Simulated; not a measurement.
# CaMn5S6 (Ca on 17 % of the Mn sites, one arrangement): unfolded bands, part 3 of 3

Aim: the bands of CaMn5S6 (Ca on 17 % of the Mn sites, one arrangement) unfolded onto the small cell's zone, to see what the second element does to them.

DFT, PBE, plane-wave PAW, default files, scalar-relativistic.

So far: The starting structure; Effective bands.

The structure was built from a prototype and need not be the compound's stable phase.

In doubt: warnings of the run leave room for a lower electronic state, so energies may not be the lowest and differences between runs may mislead.

**2. Effective bands (continued)**

Spin density in the ac plane of the conventional cell at fractional y = 0.500, with atoms of Ca and Mn and S within 0.2 Å of it.

Values in e/Å³, 10 rows by 16 columns, each cell a mean:
```
2.9 0.7 0.1 0.0 0.0 0.0 0.0 0.0 0.0 0.0 0.0 0.0 0.0 0.2 0.9 3.1
0.1 0.0 0.0 0.0 0.0 0.0 0.0 0.0 0.0 0.0 0.0 0.0 0.0 0.1 0.2 0.2
0.0 0.0 0.0 0.0 0.0 0.0 0.0 0.0 0.0 0.0 0.0 0.0 0.0 0.0 0.0 0.0
0.0 0.0 0.0 0.0 0.0 0.0 0.0 0.0 0.0 0.0 0.0 0.0 0.0 0.0 0.0 0.0
0.0 0.0 0.0 0.0 0.0 0.0 0.0 0.0 0.0 0.0 0.0 0.0 0.0 0.0 0.0 0.0
0.0 0.0 0.0 0.0 0.0 0.0 0.0 0.0 0.0 0.0 0.0 0.0 0.0 0.0 0.0 0.0
0.0 0.0 0.0 0.0 0.0 0.0 0.0 0.0 0.0 0.0 0.0 0.0 0.0 0.0 0.0 0.0
0.0 0.0 0.0 0.0 0.0 0.0 0.0 0.0 0.0 0.0 0.0 0.0 0.0 0.0 0.0 0.0
0.5 0.4 0.2 0.0 0.0 0.0 0.0 0.0 0.0 0.0 0.0 0.0 0.0 0.0 0.0 0.2
5.4 2.0 0.3 0.1 0.0 0.0 0.0 0.0 0.0 0.0 0.0 0.0 0.0 0.1 0.5 3.1
```
Columns run along a (6.5 Å), rows up along c (6.5 Å), edges of the conventional cell, whose origin can differ from the input's. Atoms in or near the plane, at fractional coordinates: Ca at (0.50, 0.50), Mn at (0.00, 0.00), S at (0.24, 0.76), S at (0.76, 0.24).

Valence density in the ac plane of the conventional cell at fractional y = 0.500, with atoms of Ca and Mn and S within 0.2 Å of it. It is the smooth field of the valence electrons, not physical close to the nuclei.

Ten steps, logarithmic in the rise over the least value, from '0' (0 e/Å³) to '9' (24 e/Å³), each cell a mean:
```
962111110000000269
531222210000000146
112333321000000112
123323320000000000
123313310000000000
123333210110000000
012322112332000000
011111135653100000
000000146763100000
000000256652001100
000000245431112211
000000122111233321
000000000012333321
000000000012322321
110000000013333321
432000000012333212
873100000011221136
984100000000111159
```
Columns run along a (6.5 Å), rows up along c (6.5 Å), edges of the conventional cell, whose origin can differ from the input's. Atoms in or near the plane, at fractional coordinates: Ca at (0.50, 0.50), Mn at (0.00, 0.00), S at (0.24, 0.76), S at (0.76, 0.24).

Electrostatic potential energy in the ac plane of the conventional cell at fractional y = 0.500, with atoms of Ca and Mn and S within 0.2 Å of it. With pseudopotentials it is smooth inside the atoms' cores, unlike the true potential.

Values in eV, 10 rows by 16 columns, each cell a mean:
```
-35 -16   4   7   5   6  10  12  12  13  13  12  10   3 -22 -38
  3   6  -4 -20 -24 -20   3  11  12  12  12  12  11   8   2  -1
 11   2 -24 -23 -23 -17   6  10   9   9  10  11  12  12  12  12
 12   6  -6 -12  -4   6   6  -2 -11  -9   1   8  11  12  13  13
 12  12  11  11  10   5 -13 -37 -43 -36  -7   7  11  12  13  13
 12  13  13  12   9   1 -22 -39 -35 -17   3   9   9   9  10  12
 13  13  13  12  10   6   1  -3   1   7   6  -7 -18 -19  -3  10
 11  10  11  12  12  11  10  11  11   9 -10 -26 -19 -26  -6   9
-10  -8   3   9  12  13  13  13  12   9  -5 -19 -17  -5   5  -1
-43 -35  -7   9  12  13  13  12  12  12  10   9   9   6 -13 -37
```
Columns run along a (6.5 Å; values clipped at the 3rd and 97th percentile), rows up along c (6.5 Å), edges of the conventional cell, whose origin can differ from the input's. Atoms in or near the plane, at fractional coordinates: Ca at (0.50, 0.50), Mn at (0.00, 0.00), S at (0.24, 0.76), S at (0.76, 0.24).

Recipe: projected DOS times atomic cross section and asymmetry factor (unpolarised light, 45° from the beam), occupied states only, Fermi edge at 300 K, a Lorentzian width of 0.05 eV growing by 0 eV per eV of binding energy, and a resolution of 0.1 eV. Curves are cut 10 eV under the photon energy, above any shell that the free atom's threshold puts out of reach, or at the lower edge of the window: 11.2 eV at 21.2 eV, 23.6 eV at 40.8 eV, 23.6 eV at 900 eV, 23.6 eV at 1486.7 eV and 23.6 eV at 8047.8 eV. A star in tables and legends marks shells that hold the states left over by the projection (1.3 % of the filled ones), a stand-in for orbitals that the files don't project on. Matrix elements of the solid and inelastic losses aren't modelled, nor non-dipole terms, which matter above 3 keV.

How the area divides among the shells (%):

```
shell  21.2 eV  40.8 eV  900 eV  1486.7 eV  8047.8 eV
Mn 4s      0.1      0.2     1.4        2.2        7.2
Mn 3d     55.1     84.9    34.9       24.5        3.8
Ca 3p      0.0      2.9    18.6       20.2       14.2
 S 3s      0.0      3.4    20.2       28.8       61.8
 S 3p     43.7      8.0    24.6       23.8       12.2
```

The largest force component on a free atom is 0.121 eV/Å, so the geometry isn't quite at rest for these settings. At the Fermi level the DOS is 5.27 states/eV a cell, and on the broadened curves S 3p holds 52 % of the total there.

**3. Another try**

In this try the input is made faulty on purpose, to show what that does.

This step: DFT, PBE, plane-wave PAW, default files, scalar-relativistic; changed: crystal.atoms[6].position = [0.58513842, 0.67932019, 0.7714407], scf.max_iter = 100.

The input, input.yaml:

```yaml
crystal:
  lattice:
    - [2.6343125, -2.6343125, -5.268625]
    - [2.6343125, 5.268625, 2.6343125]
    - [2.6343125, -2.6343125, 5.268625]
  atoms:
    - { symbol: Mn, position: [0.6685273963, 0.3370547926, 0.0], spin: 4.0 }
    - { symbol: Mn, position: [0.5004348999, 0.0008697998, 0.5], spin: 4.0 }
    - { symbol: Ca, position: [0.8333333333, 0.6666666667, 0.5] }
    - { symbol: Mn, position: [-0.0018607296, -0.0037214593, 0.0], spin: 4.0 }
    - { symbol: Mn, position: [0.3333333333, 0.6666666667, 0.0], spin: 4.0 }
    - { symbol: Mn, position: [0.1662317667, 0.3324635335, 0.5], spin: 4.0 }
    - { symbol: S, position: [0.58513842, 0.67932019, 0.7714407] }
    - { symbol: S, position: [0.5693215122, 0.6666666667, 0.7619505536] }
    - { symbol: S, position: [0.920168186, 0.315862746, 0.757407413] }
    - { symbol: S, position: [0.0973451545, 0.6666666667, 0.2380494464] }
    - { symbol: S, position: [0.39569456, 0.315862746, 0.242592587] }
    - { symbol: S, position: [0.2709721067, 0.0174705873, 0.757407413] }
magnetization:
  spin_polarized: true
kpoints:
  mp_grid: { grid: [4, 4, 4] }
scf:
  occupations: { method: fermi_dirac, width: 0.02 }
  n_extra_bands: 12
  max_iter: 100
hamiltonian:
  xc: pbe
  pseudopotentials: { kind: paw }
output:
  forces: true
  stress: true
  eigenstates:
    kpoints:
      - [0.0, 0.0, 0.0]
      - [-0.125, 0.25, -0.125]
      - [-0.25, 0.5, -0.25]
      - [-0.375, -0.25, -0.375]
      - [-0.5, 0.0, -0.5]
      - [0.4375, 0.125, -0.3125]
      # [... 11 more points ...]
      - [-0.25, 0.25, -0.25]
      - [-0.375, 0.125, -0.375]
    e_range: [-12.0, 8.0]
    unfold: { supercell_matrix: [[-2, 0, 1], [1, 0, 1], [0, 2, -1]] }
```

The run is started by

```sh
$ dft run input.yaml --threads 4 --pin off --max-ram 12288MiB --backend cpu --events-out ev --progress --plain --runs-dir out
```

Numbers of over 12 decimals in the logs are rounded to 6 here.

The program printed:

```text
Warning: the band count 73 (scf.n_extra_bands) hosts the net moment |M| = 20.0000 μB (N_el = 121) but caps the reachable moment at 2·n_bands − N_el = 25.0000 μB, below the 85 bands that the automatic rule leaves for it — a moment growing past the seed, or the majority channel's smearing tail, pins there with fewer empty majority states than that count leaves; raise or omit scf.n_extra_bands unless the cap is intended
scf.n_extra_bands = 12 over 61 filled bands (N_el = 121.0): the run solves 73 bands
Engine: dft, x86_64-unknown-linux-gnu
Pseudopotentials: kind: paw
Pseudopotential: Mn, paw, valence charge 15, recommended cutoff 420 eV (normal), Mn.paw
Pseudopotential: Ca, paw, valence charge 10, recommended cutoff 420 eV (normal), Ca.paw
Pseudopotential: S, paw, valence charge 6, recommended cutoff 420 eV (normal), S.paw
Functional definition: PBE
  parameter kappa = 0.804
  parameter beta = 0.066725
  exchange = pbe_x(kappa = kappa, mu = beta*pi^2/3)
  correlation = pbe_c(beta = beta)
Crystal: 12 atoms, lattice volume = 219.373 Å³
Basis set: ecut = 420 eV, 4303 PW (Γ), exchange–correlation on 90×90×90 points (8 copies of the dense FFT grid, shifted against one another)
Bands: 73, of which v1, the nominal top of the filled ones, is band 61 counted from 1 (60 counted from 0)
Symmetry: 1 space group operations
Space group: P1 (ITA 1), of the structure as read, at distance tolerance 6.0e-5 Å
Magnetic group: BNS 1.1 (UNI 1), of the structure as read, at distance tolerance 6.0e-5 Å
k-points: 36 of 64 (time reversal used)
Non-local potential: Mn, projectors of the file, l = 0: 3, l = 1: 2, l = 2: 3, l = 3: 1
Non-local potential: Ca, projectors of the file, l = 0: 3, l = 1: 2, l = 2: 2
Non-local potential: S, projectors of the file, l = 0: 2, l = 1: 2, l = 2: 2
PAW form: soft (Blöchl's): semilocal exchange-correlation on the pseudo side does not see the compensation charge
PAW one-centre angular grid: Mn, 590 points (default); XC on 64 Gauss nodes
PAW one-centre angular grid: Ca, 110 points (default); XC on 64 Gauss nodes
PAW one-centre angular grid: S, 110 points (default); XC on 64 Gauss nodes
Initial density: superposition of atomic densities (chi_scale 0.1, normalization cell, long waves kept (reshape's long-wave potential 0.04 eV rms))
Starting moments: Σ|m| = 20 μB on 5 of 12 sites
Initial wavefunctions: pseudopotential atomic-orbital guess
Functional: x = pbe(κ = 0.804, μ = 0.219515), c = pbe(β = 0.066725)
SCF iter   1: F=—  HF=-22287.548704 eV  |F-HF|=—  |Δ(HF+E_count)|=         —  Δρ=1.95e-1 (↑1.95e-1 ↓1.84e-1)  dr2=4.47e2  dr2_m=4.32e0  M=23.000 μB ∫|m|=23.530 μB  β_m=0.30  ethr=3.10e-3  ⟨swp⟩=10.8  Hψ=36045  notcnv=0
[...]
Magnetization: 20.1953 μB (70.5976 up, 50.4024 down)
Absolute magnetization: 25.2442 μB (∫|ρ↑−ρ↓|, with the PAW one-centre terms)
Spin contamination: 2.4586 ħ² per cell (⟨S²⟩ above its minimum at these occupations)
Per-site moments (μB) at R_I (Å): [(4.140791, 1.042950), (4.176291, 1.077261), (0.00640476, 1.136548), (4.064565, 1.042950), (4.046645, 1.030235), (4.185994, 1.077261), (-0.000418191, 0.041250), (-0.000418254, 0.041250), (0.097776, 1.042950), (0.063997, 1.030235), (0.085688, 1.042950), (0.099890, 1.042950)]
Free energy (F): -22185.687303 eV
Harris-Foulkes:  -22185.687303 eV  (|F-HF|=1.86e-8)
Internal energy: -22185.677908 eV  (E = F + TS)
E sigma→0 (E₀):  -22185.682606 eV
Entropy (-TS):   -0.009395 eV (-0.783 meV/atom)
Fermi energy:    9.714993 eV
--- Per-component energies (eV) ---
  E_band       = -1677.361238
  E_kinetic    = 2609.354583
  E_local      = -14335.711223  (includes V_loc(G=0)·N_el)
  E_nonlocal   = 1521.102477
  E_hartree    = 5826.103438
  E_xc         = -1317.839476
  E_vxc        = -1443.839918  (∫ρ·V_xc dr)
  E_paw        = -11032.506246  (= ΣΔE_a)
  E_vpaw       = -1680.478809  (= ΣTr[D̂ρ^β])
  E_aug_tail   = -0.000053  (compensation charges beyond the density's cutoff)
  E_ewald      = -5456.181409
  E_smearing   = -0.009395  (= −TS)
  E_closure    = 0.000000  (closes the sum)
  Σ components = -22185.687303   (vs F -22185.687303, Δ=0.00e0)
--- Forces (eV/Å), atoms counted from 1 ---
  atom   1  Mn    -0.02231086     1.49275988     0.07023509
  atom   2  Mn     0.08551818    -1.41080410     0.24279743
  atom   3  Ca     0.01258262     0.10249407     1.01963922
  atom   4  Mn    -1.71419932     0.07623737    -0.15565620
  atom   5  Mn    -0.17797617     0.07588805    -2.09800148
  atom   6  Mn     1.47925947     0.00953522     0.07725244
  atom   7  S  51743.40630709     0.03782507     0.23208235
  atom   8  S  -51742.89239696     0.02472173     0.65009155
  atom   9  S     -0.10609065    -0.06651202     0.04453472
  atom  10  S     -0.02320670    -0.11888648    -0.20018939
  atom  11  S     -0.16216616    -0.16194005     0.06111583
  atom  12  S      0.11469250    -0.06132842     0.05610979
  max |Σ_I F_I| component: 1.30e-5 eV/Å
--- Stress (GPa, compression-positive) ---
     3770.759876       0.222948       0.070260
        0.222937      -8.658118       0.047349
        0.070318       0.047231      -8.504046
  P = ⅓ Tr σ = 1251.1992 GPa (12511.992 kbar)
--- Band table (eV; the first three rows and the last of 72) ---
  k-point 0 ↑: bands = [... 57 lower, 6.8558, 6.8751, 6.9886, 7.0181, 7.0785, 7.4152, 7.4255, 7.7434, ... 8 higher]
  k-point 1 ↑: bands = [... 57 lower, 6.7925, 6.8588, 6.9542, 7.0935, 7.1560, 7.3307, 7.5403, 7.8026, ... 8 higher]
  k-point 2 ↑: bands = [... 57 lower, 6.8452, 6.8809, 6.9728, 7.0738, 7.2231, 7.2910, 7.5132, 8.0602, ... 8 higher]
  k-point 35 ↓: bands = [... 57 lower, 10.6282, 10.7004, 10.7371, 10.7718, 10.7905, 10.8014, 10.8600, 10.8773, ... 8 higher]
Error: SIGTERM received: cancelled by the caller ahead of an NSCF pass, in an analysis behind the self-consistent cycle: that cycle's result was reported, and what else the deck asks for behind it is given out only as far as it was finished by then, or is formed of that: a new run makes the rest, from the state that this one saved, where it saved one
[key lines of the parts left out:]
SCF converged after 26 iterations
```

It took 2.1 min on 4 threads of Intel Xeon 6975P-C (Granite Rapids), shared host; peak memory 3 GiB.

The run was cut off at its time limit.

The program's message: “Error: SIGTERM received: cancelled by the caller ahead of an NSCF pass, in an analysis behind the self-consistent cycle: that cycle's result was reported, and what else the deck asks for behind it is …”

The fault put into the input: atoms that overlap (crystal.atoms[6].position = [0.58513842, 0.67932019, 0.7714407]).

**4. Summary of results**

```yaml
least_gap_of_the_main_run_on_its_meshes_and_path: under 0.05 eV or none
weight_of_the_stored_levels_near_the_edges_6_ev_each_way_at_most_held_by_levels_of_under_half_a_state: 49 %, in 20.8 levels a point
strongest_listed_peak_within_13_ev_of_the_zero_at_1486p7_ev: 12.9 eV binding, mostly S 3s
strongest_listed_peak_within_13_ev_of_the_zero_at_21p2_ev: 2.9 eV binding, mostly Mn 3d
mn_3d_centre_of_the_filled_part: -3.11 eV (5.4 states an atom)
```

In words: In CaMn5S6 (Ca on 17 % of the Mn sites, one arrangement), 19 % of the unfolded weight of the stored levels near the edges (6 eV each way at most) lies in levels of weight 0.8 or more, which follow one band of the small cell, and 49 % in levels under 0.5 (counting the strongest levels, 40 or so a point); close or degenerate levels can share a band's weight without a visible splitting, and the cell has no clear gap on its mesh. At 21.2 eV the valence spectrum has its highest listed peaks within 10.8 eV at 2.9 eV (Mn 3d) and 4.5 eV (Mn 3d). At 1486.7 eV the valence spectrum has its highest listed peaks within 13 eV at 2.9 eV (Mn 3d), 4.5 eV (mixed, S 3p leading) and 12.9 eV (S 3s), and the deeper Ca 3p line at 21.7 eV is higher still (without the spin–orbit splitting that a measurement shows). The shell named is the one with most of the intensity, cross sections included, not always the one with most states there. In the main run, from 1486.7 eV towards hard X-rays the S 3s share grows by 33 points, as its cross section falls more slowly with photon energy than those of the shells it gains on. The state is magnetic, reached from one typed start; no other magnetic start was tried. The metal moments are parallel here, while many such compounds order antiferromagnetically, which changes gaps and band edges. Point labels of the unfolded spectra are those of the small cell's ideal zone; band tables of other cells use their own zones, and a strained cell shifts the points a little. One cell of 12 atoms and one direction of each star were sampled; over many such cells the split levels would merge into broadened bands.

[Logs are printed without paths, hosts, clocks, repeated set-up lines and the standing remarks that a program may print on its own settings, such as how far it seeks lower states.]

[Hosts, paths, dates, database ids (printed as entryN), source tags and the programs' standing remarks are cut or masked in the printed files.]

[Maps of the electrostatic potential energy from the program leave out the sawtooth potential of an applied field or a dipole correction, so their vacuum need not be flat; work functions include it.]
